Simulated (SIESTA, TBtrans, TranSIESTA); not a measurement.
# Green-function transport: 5 In atoms in a B chain, part 4 of 6

Wanted: T(E) and the current-voltage curve of 5 In atoms in a B chain. The current runs along the third cell vector; the first and last atoms are layers of the leads.

SIESTA 5.4.2, TranSIESTA 5.4.2 and TBtrans 5.4.2; LDA, numerical atomic orbitals (DZP), PseudoDojo norm-conserving files converted to PSML; Green functions with half-infinite leads (the session's first sound run).

So far, conductance (G₀): step 4 (T(E) at 0 V, case first run) 1.36. Also open channels of the lead: step 4 2.00.

### 5. Self-consistent junction under bias, bias 0.2 V

This step: LDA, numerical atomic orbitals (DZP), PseudoDojo norm-conserving files converted to PSML; open system by non-equilibrium Green functions (TranSIESTA 5.4.2).

The lower lead's level is set to +0.1 eV and the upper one's to -0.1 eV. The run starts from the density of the voltage before, since a large jump in bias often fails to converge.

The input, DEV.fdf:

```
SystemLabel DEV
NumberOfAtoms 19
NumberOfSpecies 2
%block ChemicalSpeciesLabel
  1 5 B
  2 49 In
%endblock ChemicalSpeciesLabel
LatticeConstant 1.0 Ang
%block LatticeVectors
  9.000000 0.000000 0.000000
  0.000000 9.000000 0.000000
  0.000000 0.000000 36.403200
%endblock LatticeVectors
AtomicCoordinatesFormat Ang
%block AtomicCoordinatesAndAtomicSpecies
  4.500000 4.500000 0.775000 1
  4.500000 4.500000 2.325000 1
  4.500000 4.500000 3.875000 1
  4.500000 4.500000 5.425000 1
  4.500000 4.500000 6.975000 1
  4.500000 4.500000 8.525000 1
  4.500000 4.500000 10.075000 1
  4.500000 4.500000 12.301600 2
  4.500000 4.500000 15.251600 2
  4.500000 4.500000 18.201600 2
  4.500000 4.500000 21.151600 2
  4.500000 4.500000 24.101600 2
  4.500000 4.500000 26.328200 1
  4.500000 4.500000 27.878200 1
  4.500000 4.500000 29.428200 1
  4.500000 4.500000 30.978200 1
  4.500000 4.500000 32.528200 1
  4.500000 4.500000 34.078200 1
  4.500000 4.500000 35.628200 1
%endblock AtomicCoordinatesAndAtomicSpecies
XC.Functional LDA
XC.Authors PW92
PAO.BasisSize DZP
PAO.EnergyShift 0.01 Ry
PAO.SplitNorm 0.15
Mesh.Cutoff 250 Ry
ElectronicTemperature 300 K
Spin non-polarized
MaxSCFIterations 120
SCF.MustConverge true
SCF.DM.Tolerance 0.002
SCF.H.Tolerance 0.03 eV
TS.SCF.DM.Tolerance 0.0001
TS.SCF.H.Tolerance 3.675e-04 Ry
SCF.Mixer.Method Pulay
SCF.Mixer.Weight 0.1
SCF.Mixer.History 4
WriteMullikenPop 1
%block kgrid.MonkhorstPack
  1 0 0 0.0
  0 1 0 0.0
  0 0 5 0.0
%endblock kgrid.MonkhorstPack
%block TS.Elecs
  Left
  Right
%endblock TS.Elecs
%block TS.Elec.Left
  HS ELEC.TSHS
  DM-init bulk
  chemical-potential Left
  semi-inf-direction -A3
  electrode-position 1
  bulk true
  Eta 0.0001 eV
  Out-of-core true
  tbt.Out-of-core false
%endblock TS.Elec.Left
%block TS.Elec.Right
  HS ELEC.TSHS
  DM-init bulk
  chemical-potential Right
  semi-inf-direction +A3
  electrode-position end -1
  bulk true
  Eta 0.0001 eV
  Out-of-core true
  tbt.Out-of-core false
%endblock TS.Elec.Right
%block TS.ChemPots
  Left
  Right
%endblock TS.ChemPots
%block TS.ChemPot.Left
  mu V/2
  contour.eq
    begin
      C-Left
      T-Left
    end
%endblock TS.ChemPot.Left
%block TS.Contour.C-Left
  part circle
  from -40.0 eV + V/2 to -10 kT + V/2
  points 25
  method g-legendre
%endblock TS.Contour.C-Left
%block TS.Contour.T-Left
  part tail
  from prev to inf
  points 10
  method g-fermi
%endblock TS.Contour.T-Left
%block TS.ChemPot.Right
  mu -V/2
  contour.eq
    begin
      C-Right
      T-Right
    end
%endblock TS.ChemPot.Right
%block TS.Contour.C-Right
  part circle
  from -40.0 eV - V/2 to -10 kT - V/2
  points 25
  method g-legendre
%endblock TS.Contour.C-Right
%block TS.Contour.T-Right
  part tail
  from prev to inf
  points 10
  method g-fermi
%endblock TS.Contour.T-Right
TS.Elecs.Neglect.Principal true
TS.Contours.Eq.Pole 2.5 eV
%block TS.Contours.nEq
  neq
%endblock TS.Contours.nEq
%block TS.Contour.nEq.neq
  part line
  from -|V|/2 - 5 kT to |V|/2 + 5 kT
  delta 0.02 eV
  method mid-rule
%endblock TS.Contour.nEq.neq
SaveElectrostaticPotential true
DM.UseSaveDM true
SolutionMethod transiesta
TS.Voltage 0.2 eV
TS.SCF.dQ.Converge false
TS.Contours.nEq.Eta 0.005 eV
```

Command:

```sh
$ OMP_NUM_THREADS=1 mpirun -n 4 siesta DEV.fdf > main.scf0.2.out
```

Output:

```text
[set-up: chosen lines alone; mixer, timer, moment and ruler lines and repeats of a warning are left out throughout]
                           *  WELCOME TO SIESTA  *
reinit: Reading from file DEV.fdf
reinit: System Label: DEV
Semicore shell(s) with 10 electrons included in the valence for In
# WARNING: This information might be incomplete!
siesta: System type = chain
initatomlists: Number of atoms, orbitals, and projectors:     19   272   202
redata: Spin configuration                          = none
redata: Mesh Cutoff                                 =   250.0000 Ry
redata: Max. number of SCF Iter                     =      120
Total number of electrons:   107.000000
siesta: k-grid: Number of k-points = 3
ts: Voltage                                         =    0.2000 Volts
ts: Electronic temperature                          =  300.000000 K
ts: Solution method                                 =    BTD
ts:           >> Electrodes <<
ts: >> Left
ts:   Semi-infinite direction for electrode         = negative wrt. E3
ts:   Chemical shift                                =    0.100000 eV
ts:   Electronic temperature                        =  300.000000 K
ts:   Bulk H, S in electrode region                 =    T
ts: >> Right
ts:   Semi-infinite direction for electrode         = positive wrt. E3
ts:   Chemical shift                                =   -0.100000 eV
ts:   Electronic temperature                        =  300.000000 K
ts:   Bulk H, S in electrode region                 =    T
ts:            >> Residual contour <<
ts:    Number of poles                              =   16
ts:    Number of poles                              =   16
ts:          >> Equilibrium contour <<
ts:         >> non-Equilibrium contour <<
 Left principal cell is perfect!
 Right principal cell is perfect!
Attempting to read DM, EDM from TSDE file... Succeeded...
                     *  WELCOME TO TRANSIESTA  *
InitMesh: MESH = 90 x 90 x 360 = 2916000
InitMesh: Mesh cutoff (required, used) =   250.000   270.289 Ry
[...]
transiesta: Charge distribution, target =    107.00000
Total charge                  [Q]  :    106.90051
Device                        [D]  :     75.36485
Left                          [E1] :    13.66025
Left                 / device [C1] :     1.43771
Right                         [E2] :    13.66025
Right                / device [C2] :     1.43770
Other                         [O]  :      1.33975
Excess charge                [dQ]  : -9.94881E-02
ts-q:         D        E1        C1        E2        C2         dQ
ts-q:    75.306    13.660     1.469    13.660     1.385 -0.180E+00
[...]
iscf     Eharris(eV)        E_KS(eV)     FreeEng(eV)     dDmax    Ef(eV) dHmax(eV)
ts-scf:    1   -10605.639424   -10606.855068   -10606.855068  0.097672 -5.658486  2.201776
ts-q:    75.472    13.660     0.988    13.660     1.531 -0.350E+00
ts-scf:    2   -10574.525630   -10596.450998   -10596.450998  0.604139 -5.658486 12.223482
ts-q:    75.690    13.660     1.459    13.660     1.491  0.301E+00
ts-scf:    3   -10616.492845   -10610.545696   -10610.545696  0.612455 -5.658486  1.652121
ts-q:    75.421    13.660     1.437    13.660     1.463 -0.187E-01
ts-scf:    4   -10605.725524   -10608.317684   -10608.317684  0.045881 -5.658486  0.410987
ts-q:    75.403    13.660     1.435    13.660     1.451 -0.499E-01
ts-scf:    5   -10607.647397   -10607.998839   -10607.998839  0.014120 -5.658486  0.225696
ts-q:    75.358    13.660     1.431    13.660     1.446 -0.105E+00
ts-scf:    6   -10607.153394   -10607.603877   -10607.603877  0.007690 -5.658486  0.048529
ts-q:    75.362    13.660     1.431    13.660     1.445 -0.101E+00
ts-scf:    7   -10607.645395   -10607.622993   -10607.622993  0.000776 -5.658486  0.023431
ts-q:    75.360    13.660     1.432    13.660     1.446 -0.102E+00
ts-scf:    8   -10607.646855   -10607.635303   -10607.635303  0.002779 -5.658486  0.049916
ts-q:    75.363    13.660     1.431    13.660     1.446 -0.997E-01
ts-scf:    9   -10607.642267   -10607.637541   -10607.637541  0.000812 -5.658486  0.044500
ts-q:    75.361    13.660     1.431    13.660     1.445 -0.103E+00
ts-scf:   10   -10607.582526   -10607.611806   -10607.611806  0.001055 -5.658486  0.027573
ts-q:    75.364    13.660     1.432    13.660     1.446 -0.973E-01
ts-scf:   11   -10607.744534   -10607.675458   -10607.675458  0.002100 -5.658486  0.039097
ts-q:    75.362    13.660     1.432    13.660     1.445 -0.101E+00
ts-scf:   12   -10607.596619   -10607.637619   -10607.637619  0.001638 -5.658486  0.016316
ts-q:    75.365    13.660     1.432    13.660     1.444 -0.981E-01
ts-scf:   13   -10607.667083   -10607.651281   -10607.651281  0.001561 -5.658486  0.019988
ts-q:    75.364    13.660     1.432    13.660     1.445 -0.997E-01
ts-scf:   14   -10607.626239   -10607.639486   -10607.639486  0.000970 -5.658486  0.010390
ts-q:    75.361    13.660     1.432    13.660     1.444 -0.103E+00
ts-scf:   15   -10607.591921   -10607.617374   -10607.617374  0.000539 -5.658486  0.014399
ts-q:    75.363    13.660     1.432    13.660     1.445 -0.100E+00
ts-scf:   16   -10607.662100   -10607.638420   -10607.638420  0.000697 -5.658486  0.006620
ts-q:    75.363    13.660     1.432    13.660     1.445 -0.100E+00
ts-scf:   17   -10607.636201   -10607.637334   -10607.637334  0.000129 -5.658486  0.004561
ts-q:    75.363    13.660     1.432    13.660     1.445 -0.100E+00
ts-scf:   18   -10607.647210   -10607.642097   -10607.642097  0.000232 -5.658486  0.005697
ts-q:    75.363    13.660     1.432    13.660     1.445 -0.100E+00
ts-scf:   19   -10607.636455   -10607.639252   -10607.639252  0.000254 -5.658486  0.005442
ts-q:    75.363    13.660     1.432    13.660     1.445 -0.100E+00
ts-scf:   20   -10607.633374   -10607.636550   -10607.636550  0.000059 -5.658486  0.002857
SCF Convergence by DM+H criterion
max |DM_out - DM_in|         :     0.0000592434
max |H_out - H_in|      (eV) :     0.0028569050
     Q(TS) - Q(dev)          :    -0.1004947243
SCF cycle converged after 20 iterations
[...]
siesta: E_KS(eV) =           -10090.7028
[...]
Max    1.069740    constrained
[...]
Max    1.069740    constrained
[...]
transiesta: Charge distribution, target =    107.00000
Total charge                  [Q]  :    106.89951
Device                        [D]  :     75.36280
Left                          [E1] :    13.66025
Left                 / device [C1] :     1.43188
Right                         [E2] :    13.66025
Right                / device [C2] :     1.44457
Other                         [O]  :      1.33975
Excess charge                [dQ]  : -1.00495E-01
[...]
siesta: Final energy (eV):
siesta:  Band Struct. =   -1528.985695
siesta:       Kinetic =    6356.787916
siesta:       Hartree =    8361.360649
siesta:         Edftu =       0.000000
siesta:       Eso     =       0.000000
siesta:    Ext. field =       0.000000
siesta:         Exch. =   -2820.384350
siesta:         Corr. =    -280.925812
siesta:     Bulk bias =       0.000000
siesta:   Exch.-corr. =   -3101.310163
siesta:  Ion-electron =  -22550.161949
siesta:       Ion-ion =     842.620728
siesta:       Ekinion =       0.000000
siesta: D3 dispersion =       0.000000
siesta:         Total =  -10090.702819
ts:         E-dN  =      -0.099390
ts:     Band Stru =   -1261.281440
ts:       Kinetic =    5882.079314
ts:      Ion-elec =  -22592.387078
ts:         Total =  -10607.636550
siesta:         Fermi =      -5.658486
siesta: Atomic forces (eV/Ang):
siesta:      1    0.000000    0.000000   -0.129192
siesta:      2   -0.000000    0.000000    0.001020
siesta:      3    0.000000    0.000000   -0.003075
siesta:      4   -0.000000    0.000000    0.003579
siesta:      5   -0.000000    0.000000    0.161949
siesta:      6    0.000000   -0.000000    0.286991
siesta:      7   -0.000000    0.000000    1.069740
siesta:      8   -0.000000    0.000000   -0.756718
siesta:      9    0.000000    0.000000   -0.530902
siesta:     10    0.000000   -0.000000   -0.010292
siesta:     11    0.000000   -0.000000    0.453407
siesta:     12   -0.000000   -0.000000    0.732270
siesta:     13   -0.000000    0.000000   -0.952516
siesta:     14    0.000000   -0.000000   -0.271161
siesta:     15    0.000000    0.000000    0.114134
siesta:     16    0.000000   -0.000000   -0.076071
siesta:     17    0.000000   -0.000000    0.007822
siesta:     18    0.000000   -0.000000   -0.021078
siesta:     19   -0.000000   -0.000000   -0.148301
siesta: ----------------------------------------
siesta:    Tot   -0.000000   -0.000000   -0.068395
[...]
WARNING: BASIS_ENTHALPY and BASIS_HARRIS_ENTHALPY files are deprecated. They will be removed in future releases.
[...]
Mulliken Atomic Populations:
Atom #   charge [q] valence [e]  Species
     1    -0.000000    3.000000  B
     2     0.000000    3.000000  B
     3    -0.000153    3.000153  B
     4    -0.016013    3.016013  B
     5    -0.029902    3.029902  B
     6    -0.012030    3.012030  B
     7     0.016093    2.983907  B
     8     0.086396   12.913604  In
     9     0.006988   12.993012  In
    10    -0.001674   13.001674  In
    11     0.003726   12.996274  In
    12     0.090204   12.909796  In
    13     0.020706    2.979294  B
    14    -0.011437    3.011437  B
    15    -0.037611    3.037611  B
    16    -0.014937    3.014937  B
    17     0.000138    2.999862  B
    18     0.000000    3.000000  B
    19     0.000000    3.000000  B
--------------------
 Total     0.100495
[...]
dhscf: Vacuum level (max, mean) =   -0.049766   -0.765476 eV
[...]
Job completed
Job completed
```

Wall time 27 s (4 MPI ranks of Arm Neoverse N1, shared host); peak memory 1.2 GiB.

Numbers from this step:

* excess charge of the open region: -0.1 e

Electrostatic, mean over the points within 1.5 Å of the atoms' projections. The potential energy less that at 0 V, bias 0.2 V by z:

z (Å), potential energy less that at 0 V, bias 0.2 V (eV) and a bar from the least value:
```
        0      0.100 ##############################
        1      0.097 ##############################
        2      0.094 #############################
        3      0.091 #############################
        4      0.089 ############################
        5      0.087 ############################
        6      0.089 ############################
        7      0.099 ##############################
        8      0.082 ###########################
        9      0.057 ########################
       10      0.062 ########################
       11      0.041 #####################
       12      0.030 ####################
       13      0.008 #################
       14      0.007 ################
       15     -0.005 ###############
       16      0.000 ###############
       17      0.002 ################
       18      0.010 #################
       19      0.014 #################
       20     -0.010 ##############
       21     -0.014 #############
       22     -0.039 ##########
       23     -0.061 ######
       24     -0.078 ####
       25     -0.084 ###
       26     -0.066 ######
       27     -0.051 ########
       28     -0.052 ########
       29     -0.105 
       30     -0.092 ##
       31     -0.087 ###
       32     -0.089 ##
       33     -0.091 ##
       34     -0.094 ##
       35     -0.096 #
       36     -0.099 #
```

The open region is not held to a fixed charge; it ends 0.1 electron under neutrality, which is much: levels can be shifted. Over a third of the bias falls in the electrode layers or within 2 Å of them; a longer scattering region was not tried.

### 6. Transmission and current under bias, bias 0.2 V

This step: LDA, numerical atomic orbitals (DZP), PseudoDojo norm-conserving files converted to PSML; open system by non-equilibrium Green functions (TBtrans 5.4.2).

The transmission is formed anew from the Hamiltonian under bias, and the current is its integral weighted by the difference of the leads' Fermi functions.

The input, TBT.fdf:

```
TS.Voltage 0.2 eV
%block TBT.k
  1 0 0 0.0
  0 1 0 0.0
  0 0 1 0.0
%endblock TBT.k
%block TBT.Contour.line
  from -2.0125 eV to 2.0125 eV
  delta 0.025 eV
  method mid-rule
%endblock TBT.Contour.line
TBT.T.Bulk true
TBT.DOS.Gf true
TBT.T.Eig 3
TBT.Elecs.Eta 0.0001 eV
TBT.DOS.A true
TBT.Current.Orb true
%include DEV.fdf
```

Command:

```sh
$ OMP_NUM_THREADS=1 mpirun -n 4 tbtrans TBT.fdf > main.tbt0.2.out
```

Output:

```text
[set-up: chosen lines alone; mixer, timer, moment and ruler lines and repeats of a warning are left out throughout]
                           *  WELCOME TO TBtrans  *
reinit: Reading from file TBT.fdf
reinit: System Label: DEV
tbt: Number of transport k-points = 1
tbt: Electronic temperature (reference)             =  300.0000 K
tbt: Voltage                                        =    0.2000 Volts
tbt:           >> Electrodes <<
tbt: >> Left
tbt:   Chemical shift                               =    0.100000 eV
tbt:   Electronic temperature                       =  300.000000 K
tbt:   Electrode self-energy imaginary Eta          =  0.1000E-03 eV
tbt: >> Right
tbt:   Chemical shift                               =   -0.100000 eV
tbt:   Electronic temperature                       =  300.000000 K
tbt:   Electrode self-energy imaginary Eta          =  0.1000E-03 eV
ts:              >> TBtrans contour <<
 Left principal cell is perfect!
 Right principal cell is perfect!
Region (9): [A]-device
  [ 6 -- 14 ]
  [ 1 -- 5 ]
  [ 6 -- 8 ]
  [ 15 -- 19 ]
  [ 12 -- 14 ]
Region (4): [TRI] device region
tbt: [memory] sum of electrode and sparse: 1.230 MB
tbt: Estimated file size of DEV.TBT.nc: 7.039 MB
[...]
Currents (ensure entire Fermi function window):
Left -> Right, V [V] / I [A]: 0.200000     V / 0.889825E-05 A
Left -> Right, V [V] / P [W]: 0.200000     V / -.673623E-06 W
```

Wall time 2.7 s (4 MPI ranks); peak memory 0.19 GiB.

This step gave:

```
transmission at the Fermi level : 1.743
current                         : 1.78e-5 A, both spins
```

One spin; bias 0.2 V; set to 0 where a lead has no channel. The transmission by energy, zero at the mean Fermi level:

| energy (eV) | transmission |
| --- | --- |
| -2.000 | 0 |
| -1.900 | 0 |
| -1.800 | 0 |
| -1.700 | 0 |
| -1.600 | 0 |
| -1.500 | 0 |
| -1.400 | 0 |
| -1.300 | 0 |
| -1.200 | 0 |
| -1.100 | 0 |
| -1.000 | 0 |
| -0.900 | 0 |
| -0.800 | 1.8e-5 |
| -0.700 | 9.2e-5 |
| -0.600 | 3.0e-4 |
| -0.500 | 9.2e-4 |
| -0.400 | 0.00281 |
| -0.300 | 0.00939 |
| -0.200 | 0.0378 |
| -0.100 | 0.222 |
| 0.000 | 1.74 |
| 0.025 | 1.97 |
| 0.100 | 1.15 |
| 0.200 | 0.749 |
| 0.300 | 0.780 |
| 0.400 | 1.05 |
| 0.500 | 1.53 |
| 0.600 | 1.95 |
| 0.650 | 1.99 |
| 0.700 | 1.91 |
| 0.800 | 1.63 |
| 0.900 | 1.42 |
| 1.000 | 1.34 |
| 1.100 | 1.37 |
| 1.200 | 1.48 |
| 1.300 | 1.65 |
| 1.400 | 1.83 |
| 1.500 | 1.96 |
| 1.600 | 2.00 |
| 1.700 | 1.97 |
| 1.800 | 1.92 |
| 1.900 | 1.88 |
| 2.000 | 1.88 |

The current is 17.8 μA for both spins, so I/V is 1.15 G0. TBtrans prints one spin, half of that.

### 7. Self-consistent junction under bias, bias 0.4 V

This step: LDA, numerical atomic orbitals (DZP), PseudoDojo norm-conserving files converted to PSML; open system by non-equilibrium Green functions (TranSIESTA 5.4.2).

The bias moves on to 0.4 V from the last converged density.

Edit DEV.fdf of step 5 so:

```diff
@@ -142,3 +142,3 @@
 SolutionMethod transiesta
-TS.Voltage 0.2 eV
+TS.Voltage 0.4 eV
 TS.SCF.dQ.Converge false
```

Command:

```sh
$ OMP_NUM_THREADS=1 mpirun -n 4 siesta DEV.fdf > main.scf0.4.out
```

Output:

```text
[...]
initatomlists: Number of atoms, orbitals, and projectors:     19   272   202
siesta: k-grid: Number of k-points = 3
ts: Voltage                                         =    0.4000 Volts
Attempting to read DM, EDM from TSDE file... Succeeded...
InitMesh: MESH = 90 x 90 x 360 = 2916000
[...]
iscf     Eharris(eV)        E_KS(eV)     FreeEng(eV)     dDmax    Ef(eV) dHmax(eV)
[...]
ts-scf:   21   -10607.542278   -10607.546242   -10607.546242  0.000260 -5.658486  0.005792
ts-q:    75.364    13.660     1.426    13.660     1.448 -0.102E+00
[...]
ts-q:    75.364    13.660     1.426    13.660     1.448 -0.102E+00
ts-scf:   24   -10607.546555   -10607.545994   -10607.545994  0.000074 -5.658486  0.002940
[...]
SCF Convergence by DM+H criterion
max |DM_out - DM_in|         :     0.0000741682
max |H_out - H_in|      (eV) :     0.0029396110
     Q(TS) - Q(dev)          :    -0.1017930640
SCF cycle converged after 24 iterations
Total charge                  [Q]  :    106.89821
Excess charge                [dQ]  : -1.01793E-01
siesta:         Total =  -10090.612263
siesta:         Fermi =      -5.658486
dhscf: Vacuum level (max, mean) =    0.050237   -0.770438 eV
Job completed
```

It took 32 s on 4 MPI ranks; peak memory 1.1 GiB.

The potential energy less that at 0 V, bias 0.4 V oscillates, so the rows of the table below give means over windows of 2 Å about each position, cut where the curve ends. Its maxima inside the range that stand out by 2 % of the span (Å: eV): 7.2: 0.201, 9.8: 0.160, 16.6: -0.0165, 18.9: 0.0134, 21.1: -0.00218, 27.6: -0.108, 30.9: -0.179. Its minima: 5.1: 0.178, 8.7: 0.133, 15.3: -0.0487, 17.4: -0.0295, 20.1: -0.0183, 25.0: -0.199, 29.1: -0.210.

Electrostatic, mean over the points within 1.5 Å of the atoms' projections. Potential energy less that at 0 V, bias 0.4 V against z; means over each step:

| z (Å) | potential energy less that at 0 V, bias 0.4 V (eV) |
| --- | --- |
| 0 | 0.198 |
| 2 | 0.190 |
| 4 | 0.181 |
| 6 | 0.184 |
| 8 | 0.167 |
| 10 | 0.136 |
| 12 | 0.0640 |
| 14 | -0.0140 |
| 16 | -0.0320 |
| 18 | -0.00987 |
| 20 | -0.00618 |
| 22 | -0.0695 |
| 24 | -0.183 |
| 26 | -0.167 |
| 28 | -0.142 |
| 30 | -0.191 |
| 32 | -0.182 |
| 34 | -0.189 |
| 36 | -0.197 |

The open region is not held to a fixed charge; it ends 0.10 electron under neutrality, which is much: levels can be shifted.

(Continued in part 5 of 6.)

[Logs are printed without paths, hosts, clocks, repeated set-up lines and the standing remarks that a program may print on its own settings, such as how far it seeks lower states.]

[Hosts, paths, dates, database ids (printed as entryN), source tags and the programs' standing remarks are cut or masked in the printed files.]

[The hand estimate by Mott's formula is printed only where it lies within 25 % of the full integral.]
